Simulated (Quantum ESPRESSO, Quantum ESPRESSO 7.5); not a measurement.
# ordered Ga(1-x)Al(x)P in the cubic cell: a series in the share x of Al

Wanted: a table for ordered Ga(1-x)Al(x)P in the cubic cell against the share x of Al, and what can be fitted to it.

Main program and level: Quantum ESPRESSO 7.5; plane-wave DFT, LDA, GBRV ultrasoft pseudopotentials.

### 1. The structure

The structure is cubic, space group F-43m (No. 216). Conventional cell: a = 5.411 Å, b = 5.411 Å, c = 5.411 Å, α = 90.00°, β = 90.00°, γ = 90.00°. Ga has 4 P at 2.34 Å nearest. P has 4 Ga at 2.34 Å nearest. Farther neighbours are not listed.

Set-up: Conventional cubic cells; the three axes and the atoms relax, the angles stay right. pwcond (ikind = 0) gives the complex bands along [001] at three points across. Fixed occupations.

### 2. Relaxing cell and ions, 0

What the set-up leaves free in this member is relaxed.

Input file m0.relax.in:

```
&control
  prefix = 'm0.relax'
  outdir = './out'
  pseudo_dir = './pseudo'
  nstep = 60
  forc_conv_thr = 0.0004
  calculation = 'vc-relax'
/
&system
  ibrav = 0
  nat = 8
  ntyp = 2
  ecutwfc = 50
  ecutrho = 250
  occupations = 'fixed'
/
&electrons
  conv_thr = 1e-10
  mixing_beta = 0.6
  electron_maxstep = 120
/
&ions
/
&cell
  cell_dofree = 'xyz'
  press_conv_thr = 0.3
/
ATOMIC_SPECIES
  Ga  69.7230  ga_lda_v1.4.uspp.F.UPF
  P   30.9738  p_lda_v1.5.uspp.F.UPF
CELL_PARAMETERS angstrom
  5.41082000000000 0.00000000000000 0.00000000000000
  0.00000000000000 5.41082000000000 0.00000000000000
  0.00000000000000 0.00000000000000 5.41082000000000
ATOMIC_POSITIONS crystal
  Ga  0.000000000000 0.000000000000 0.000000000000
  Ga  0.500000000000 0.500000000000 0.000000000000
  Ga  0.500000000000 0.000000000000 0.500000000000
  Ga  0.000000000000 0.500000000000 0.500000000000
  P   0.250000000000 0.250000000000 0.250000000000
  P   0.750000000000 0.750000000000 0.250000000000
  P   0.750000000000 0.250000000000 0.750000000000
  P   0.250000000000 0.750000000000 0.750000000000
K_POINTS automatic
  4 4 4 0 0 0
```

Command:

```sh
OMP_NUM_THREADS=1 mpirun -n 4 pw.x -nk 4 -in m0.relax.in > m0.relax.out
```

What it wrote:

```text
Program PWSCF v.7.5 starts
[citation notice left out]

     Parallel version (MPI & OpenMP), running on       4 processor cores
     Number of MPI processes:                 4
     Threads/MPI process:                     1

     MPI processes distributed on     1 nodes
[...]
Current dimensions of program PWSCF are:
     Max number of different atomic species (ntypx) = 10
     Max number of k-points (npk) =  40000
     Max angular momentum in pseudopotentials (lmaxx) =  4
     Found identity + ( -0.5000 -0.5000  0.0000) symmetry
     This is a supercell, fractional translations are disabled
     Message from routine setup:
     using ibrav=0 with symmetry is DISCOURAGED, use correct ibrav instead

     K-points division:     npool     =       4
     Subspace diagonalization in iterative solution of the eigenvalue problem:
     a serial algorithm will be used

     G-vector sticks info
     --------------------
     sticks:   dense  smooth     PW     G-vecs:    dense   smooth      PW
     Sum        2085    1653    489                71591    50883    8025

     Using Slab Decomposition

     bravais-lattice index     =            0
     lattice parameter (alat)  =      10.2250  a.u.
     unit-cell volume          =    1069.0201 (a.u.)^3
     number of atoms/cell      =            8
     number of atomic types    =            2
     number of electrons       =        96.00
     number of Kohn-Sham states=           48
     kinetic-energy cutoff     =      50.0000  Ry
     charge density cutoff     =     250.0000  Ry
     scf convergence threshold =      1.0E-10
     mixing beta               =       0.6000
     number of iterations used =            8  plain     mixing
     energy convergence thresh.=      1.0E-04
     force convergence thresh. =      4.0E-04
     press convergence thresh. =      3.0E-01
     Exchange-correlation=  SLA  PZ   NOGX NOGC
                           (   1   1   0   0   0   0   0)
     nstep                     =           60

     celldm(1)=  10.224968  celldm(2)=   0.000000  celldm(3)=   0.000000
     celldm(4)=   0.000000  celldm(5)=   0.000000  celldm(6)=   0.000000

     crystal axes: (cart. coord. in units of alat)
               a(1) = (   1.000000   0.000000   0.000000 )
               a(2) = (   0.000000   1.000000   0.000000 )
               a(3) = (   0.000000   0.000000   1.000000 )

     reciprocal axes: (cart. coord. in units 2 pi/alat)
               b(1) = (  1.000000  0.000000  0.000000 )
               b(2) = (  0.000000  1.000000  0.000000 )
               b(3) = (  0.000000  0.000000  1.000000 )

     PseudoPot. # 1 for Ga read from file:
     ./pseudo/ga_lda_v1.4.uspp.F.UPF
     Pseudo is Ultrasoft + core correction, Zval = 19.0
     Generated by new atomic code, or converted to UPF format
     Using radial grid of  871 points,  6 beta functions with:
                l(1) =   0
                l(2) =   0
                l(3) =   1
                l(4) =   1
                l(5) =   2
                l(6) =   2
     Q(r) pseudized with  8 coefficients,  rinner =    1.250   1.250   1.250
                                                       1.250   1.250

     PseudoPot. # 2 for P  read from file:
     ./pseudo/p_lda_v1.5.uspp.F.UPF
     Pseudo is Ultrasoft + core correction, Zval =  5.0
     Generated by new atomic code, or converted to UPF format
     Using radial grid of  903 points,  6 beta functions with:
                l(1) =   0
                l(2) =   0
                l(3) =   1
                l(4) =   1
                l(5) =   2
                l(6) =   2
     Q(r) pseudized with  8 coefficients,  rinner =    1.300   1.300   1.300
                                                       1.300   1.300

     atomic species   valence    mass     pseudopotential
     Ga               19.00    69.72300     Ga( 1.00)
     P                 5.00    30.97380     P ( 1.00)

     24 Sym. Ops. (no inversion) found

   Cartesian axes

     site n.     atom                  positions (alat units)
         1        Ga     tau(   1) = (   0.0000000   0.0000000   0.0000000  )
         2        Ga     tau(   2) = (   0.5000000   0.5000000   0.0000000  )
         3        Ga     tau(   3) = (   0.5000000   0.0000000   0.5000000  )
         4        Ga     tau(   4) = (   0.0000000   0.5000000   0.5000000  )
         5        P      tau(   5) = (   0.2500000   0.2500000   0.2500000  )
         6        P      tau(   6) = (   0.7500000   0.7500000   0.2500000  )
         7        P      tau(   7) = (   0.7500000   0.2500000   0.7500000  )
         8        P      tau(   8) = (   0.2500000   0.7500000   0.7500000  )

     number of k points=    10
                       cart. coord. in units 2pi/alat
        k(    1) = (   0.0000000   0.0000000   0.0000000), wk =   0.0312500
        k(    2) = (   0.0000000   0.0000000   0.2500000), wk =   0.1875000
        k(    3) = (   0.0000000   0.0000000  -0.5000000), wk =   0.0937500
        k(    4) = (   0.0000000   0.2500000   0.2500000), wk =   0.3750000
        k(    5) = (   0.0000000   0.2500000  -0.5000000), wk =   0.3750000
        k(    6) = (   0.0000000  -0.5000000  -0.5000000), wk =   0.0937500
        k(    7) = (   0.2500000   0.2500000   0.2500000), wk =   0.2500000
        k(    8) = (   0.2500000   0.2500000  -0.5000000), wk =   0.3750000
        k(    9) = (   0.2500000  -0.5000000  -0.5000000), wk =   0.1875000
        k(   10) = (  -0.5000000  -0.5000000  -0.5000000), wk =   0.0312500

     Dense  grid:    71591 G-vectors     FFT dimensions: (  54,  54,  54)

     Smooth grid:    50883 G-vectors     FFT dimensions: (  48,  48,  48)

     Estimated max dynamical RAM per process >     135.71 MB

     Estimated total dynamical RAM >     490.39 MB

     Initial potential from superposition of free atoms

     starting charge      91.9994, renormalised to      96.0000
     Starting wfcs are   64 randomized atomic wfcs

     total cpu time spent up to now is        1.4 secs

     per-process dynamical memory:    74.6 Mb

     Self-consistent Calculation

     iteration #  1     ecut=    50.00 Ry     beta= 0.60
     Davidson diagonalization with overlap
     ethr =  1.00E-02,  avg # of iterations =  3.5

     total cpu time spent up to now is        3.4 secs

     total energy              =   -1706.40149998 Ry
     estimated scf accuracy    <      27.15638054 Ry

     iteration #  2     ecut=    50.00 Ry     beta= 0.60
[...]
total energy              =   -1720.73125036 Ry
     estimated scf accuracy    <      16.83617116 Ry

[...]
atom    8 type  2   force =    -0.00000000    0.00000000    0.00000000

     Total force =     0.000000     Total SCF correction =     0.000000
     SCF correction compared to forces is large: reduce conv_thr to get better values

     Computing stress (Cartesian axis) and pressure

          total   stress  (Ry/bohr**3)                   (kbar)     P=        0.18
   0.00000122   0.00000000   0.00000000            0.18        0.00        0.00
   0.00000000   0.00000122   0.00000000            0.00        0.18        0.00
   0.00000000   0.00000000   0.00000122            0.00        0.00        0.18

     Energy error            =      1.3E-04 Ry
     Gradient error          =      3.0E-09 Ry/Bohr
     Cell gradient error     =      1.8E-01 kbar

     number of scf cycles    =   3
     number of bfgs steps    =   2

     enthalpy           old  =   -1722.3835594439 Ry
     enthalpy           new  =   -1722.3836849183 Ry

     CASE: enthalpy          _new < enthalpy          _old

     new trust radius        =       0.0004213564 bohr
     new conv_thr            =            1.0E-12 Ry

     new unit-cell volume =   1056.87469 a.u.^3 (   156.61267 Ang^3 )
     density =      4.27069 g/cm^3

CELL_PARAMETERS (angstrom)
   5.390250706   0.000000000   0.000000000
   0.000000000   5.390250706   0.000000000
   0.000000000   0.000000000   5.390250706

ATOMIC_POSITIONS (crystal)
Ga               0.0000000000        0.0000000000        0.0000000000
Ga               0.5000000000        0.5000000000        0.0000000000
Ga               0.5000000000        0.0000000000        0.5000000000
Ga               0.0000000000        0.5000000000        0.5000000000
P                0.2500000007        0.2500000007        0.2500000007
P                0.7499999993        0.7499999993        0.2500000007
P                0.7499999993        0.2500000007        0.7499999993
P                0.2500000007        0.7499999993        0.7499999993

[...]
NEW-OLD atomic charge density approx. for the potential
     New effective cutoffs (rho, wfc):  251.88   50.37

     total cpu time spent up to now is       73.0 secs

     per-process dynamical memory:    91.1 Mb

[...]
!    total energy              =   -1722.38368503 Ry
[...]
Total force =     0.000000     Total SCF correction =     0.000000
[...]
Self-consistent Calculation

     iteration #  1     ecut=    50.00 Ry     beta= 0.60
     Davidson diagonalization with overlap
     ethr =  1.00E-06,  avg # of iterations = 13.8

     total cpu time spent up to now is       93.2 secs

     total energy              =   -1703.46832211 Ry
     estimated scf accuracy    <      30.97514263 Ry

[...]
iteration # 20     ecut=    50.00 Ry     beta= 0.60
[...]
End of self-consistent calculation

          k = 0.0000 0.0000 0.0000 (  6355 PWs)   bands (ev):

   -85.8150 -85.8150 -85.8150 -85.8150 -85.8150 -85.8150 -85.8150 -85.8150
   -85.8150 -85.8149 -85.8149 -85.8149  -6.8722  -6.8722  -6.8722  -6.7434
    -6.7434  -6.7434  -6.6741  -6.6741  -6.6741  -6.6701  -6.6701  -6.6701
    -6.6701  -6.6701  -6.6701  -6.6322  -6.6322  -6.6078  -6.6078  -6.6078
    -4.8512  -1.6817  -1.6817  -1.6817   0.9159   0.9159   0.9159   5.1033
     5.1033   5.1033   5.1033   5.1033   5.1033   7.9299   7.9299   7.9299

          k = 0.0000 0.0000 0.2510 (  6319 PWs)   bands (ev):

   -85.8151 -85.8151 -85.8151 -85.8150 -85.8150 -85.8149 -85.8149 -85.8149
   -85.8149 -85.8148 -85.8148 -85.8148  -6.8623  -6.8623  -6.8575  -6.7687
    -6.7331  -6.7331  -6.6846  -6.6846  -6.6814  -6.6814  -6.6761  -6.6761
    -6.6671  -6.6609  -6.6609  -6.6370  -6.6287  -6.6138  -6.6138  -6.6114
    -4.5684  -2.5696  -1.6286  -1.6286   1.0170   1.0170   2.1073   4.5873
     4.5873   4.6533   4.6533   5.3749   5.3749   6.3540   7.2349   7.2349

          k = 0.0000 0.0000-0.5019 (  6382 PWs)   bands (ev):

   -85.8151 -85.8151 -85.8151 -85.8151 -85.8150 -85.8150 -85.8150 -85.8150
   -85.8149 -85.8149 -85.8149 -85.8149  -6.8506  -6.8506  -6.8179  -6.8179
    -6.7077  -6.7077  -6.7077  -6.7077  -6.7008  -6.7008  -6.6767  -6.6767
    -6.6511  -6.6511  -6.6501  -6.6501  -6.6226  -6.6226  -6.6200  -6.6200
    -3.7627  -3.7627  -1.5733  -1.5733   1.1339   1.1339   4.1501   4.1501
     4.1740   4.1740   4.2928   4.2928   6.1466   6.1466   6.1466   6.1466

          k = 0.0000 0.2510 0.2510 (  6298 PWs)   bands (ev):

   -85.8150 -85.8150 -85.8150 -85.8149 -85.8149 -85.8149 -85.8149 -85.8149
   -85.8149 -85.8149 -85.8148 -85.8148  -6.8546  -6.8501  -6.8501  -6.7807
    -6.7320  -6.7275  -6.6942  -6.6942  -6.6925  -6.6843  -6.6843  -6.6802
    -6.6575  -6.6575  -6.6548  -6.6356  -6.6292  -6.6186  -6.6156  -6.6156
    -4.2955  -2.4054  -2.4054  -1.7164   1.1374   1.9262   1.9262   3.7608
     4.6877   4.6877   5.0808   5.2906   5.2906   5.5520   6.4838   7.6450

          k = 0.0000 0.2510-0.5019 (  6304 PWs)   bands (ev):

   -85.8150 -85.8150 -85.8150 -85.8150 -85.8149 -85.8149 -85.8149 -85.8149
   -85.8149 -85.8149 -85.8149 -85.8149  -6.8436  -6.8436  -6.8177  -6.8177
    -6.7136  -6.7136  -6.7091  -6.7091  -6.7054  -6.7054  -6.6856  -6.6856
    -6.6449  -6.6449  -6.6447  -6.6447  -6.6250  -6.6250  -6.6222  -6.6221
    -3.5222  -3.5222  -2.0256  -2.0256   1.4907   1.4907   3.4606   3.4606
     3.8359   3.8359   5.3818   5.3818   5.4707   5.4707   6.5836   6.5836

          k = 0.0000-0.5019-0.5019 (  6256 PWs)   bands (ev):

   -85.8150 -85.8150 -85.8150 -85.8150 -85.8149 -85.8149 -85.8149 -85.8149
   -85.8148 -85.8148 -85.8148 -85.8148  -6.8273  -6.8273  -6.8273  -6.8273
    -6.7114  -6.7114  -6.7114  -6.7114  -6.7056  -6.7056  -6.7056  -6.7056
    -6.6341  -6.6341  -6.6341  -6.6341  -6.6307  -6.6307  -6.6307  -6.6307
    -2.8650  -2.8650  -2.8650  -2.8650   2.3511   2.3511   2.3511   2.3511
     4.3327   4.3327   4.3327   4.3327   6.6578   6.6578   6.6578   6.6578

[...]
highest occupied level (ev):     7.9299

!    total energy              =   -1722.38355505 Ry
     estimated scf accuracy    <          2.2E-13 Ry

     The total energy is the sum of the following terms:
     one-electron contribution =   -1572.45806459 Ry
     hartree contribution      =     819.77765827 Ry
     xc contribution           =    -214.90001416 Ry
     ewald contribution        =    -754.80313456 Ry

     convergence has been achieved in  20 iterations

     Forces acting on atoms (cartesian axes, Ry/au):

     atom    1 type  1   force =     0.00000000    0.00000000    0.00000000
     atom    2 type  1   force =     0.00000000    0.00000000    0.00000000
     atom    3 type  1   force =     0.00000000    0.00000000    0.00000000
     atom    4 type  1   force =     0.00000000    0.00000000    0.00000000
     atom    5 type  2   force =     0.00000001    0.00000001    0.00000001
     atom    6 type  2   force =    -0.00000001   -0.00000001    0.00000001
     atom    7 type  2   force =    -0.00000001    0.00000001   -0.00000001
     atom    8 type  2   force =     0.00000001   -0.00000001   -0.00000001

     Total force =     0.000000     Total SCF correction =     0.000000
     SCF correction compared to forces is large: reduce conv_thr to get better values

     Computing stress (Cartesian axis) and pressure

          total   stress  (Ry/bohr**3)                   (kbar)     P=       -0.19
  -0.00000126   0.00000000   0.00000000           -0.19        0.00        0.00
   0.00000000  -0.00000126   0.00000000            0.00       -0.19        0.00
   0.00000000   0.00000000  -0.00000126            0.00        0.00       -0.19

[...]
=------------------------------------------------------------------------------=
   JOB DONE.
=------------------------------------------------------------------------------=
```

Wall time 2.2 min (4 MPI ranks of Arm Neoverse V2, shared host); peak memory 0.65 GiB.

The steps of the relaxation:

```tsv
step	energy less that of the first step (eV)	largest force (eV/Å)	volume (Å³)
1	0.0000	0.0000	158.41
2	-0.0041	0.0000	157.58
3	-0.0058	0.0000	156.58
4	-0.0058	0.0000	156.61
5	-0.0041	0.0000	156.61
```

```tsv
conventional cell, symmetrised	before	after	change
a (Å)	5.411	5.390	-0.4 %
b (Å)	5.411	5.390	-0.4 %
c (Å)	5.411	5.390	-0.4 %
volume (Å³/atom)	19.80	19.58	-1.1 %
```

The relaxed structure:

```cif
data_structure
_symmetry_space_group_name_H-M 'P 1'
_symmetry_Int_Tables_number 1
_cell_length_a 5.3903
_cell_length_b 5.3903
_cell_length_c 5.3903
_cell_angle_alpha 90.000
_cell_angle_beta 90.000
_cell_angle_gamma 90.000
_cell_volume 156.61
loop_
_atom_site_label
_atom_site_type_symbol
_atom_site_fract_x
_atom_site_fract_y
_atom_site_fract_z
_atom_site_occupancy
Ga1 Ga 0.00000 0.00000 0.00000 1
Ga2 Ga 0.50000 0.50000 0.00000 1
Ga3 Ga 0.50000 0.00000 0.50000 1
Ga4 Ga 0.00000 0.50000 0.50000 1
P5 P 0.25000 0.25000 0.25000 1
P6 P 0.75000 0.75000 0.25000 1
P7 P 0.75000 0.25000 0.75000 1
P8 P 0.25000 0.75000 0.75000 1
```

 The last row is no step: it is a fresh SCF in the final cell with a new plane-wave basis, +2 meV from the row before.

Numbers from this step:

```
free energy                    : -23434.2221 eV
valence top, on the run's zero : 7.930 eV
```

(Part 1 of 5 ends here.)

[Logs are printed without paths, hosts, clocks, repeated set-up lines and the standing remarks that a program may print on its own settings, such as how far it seeks lower states.]

[Hosts, paths, dates, database ids (printed as entryN), source tags and the programs' standing remarks are cut or masked in the printed files.]

[Maps of the electrostatic potential energy from the unnamed code leave out the sawtooth potential of an applied field or a dipole correction, so their vacuum need not be flat; planar profiles and work functions include it.]
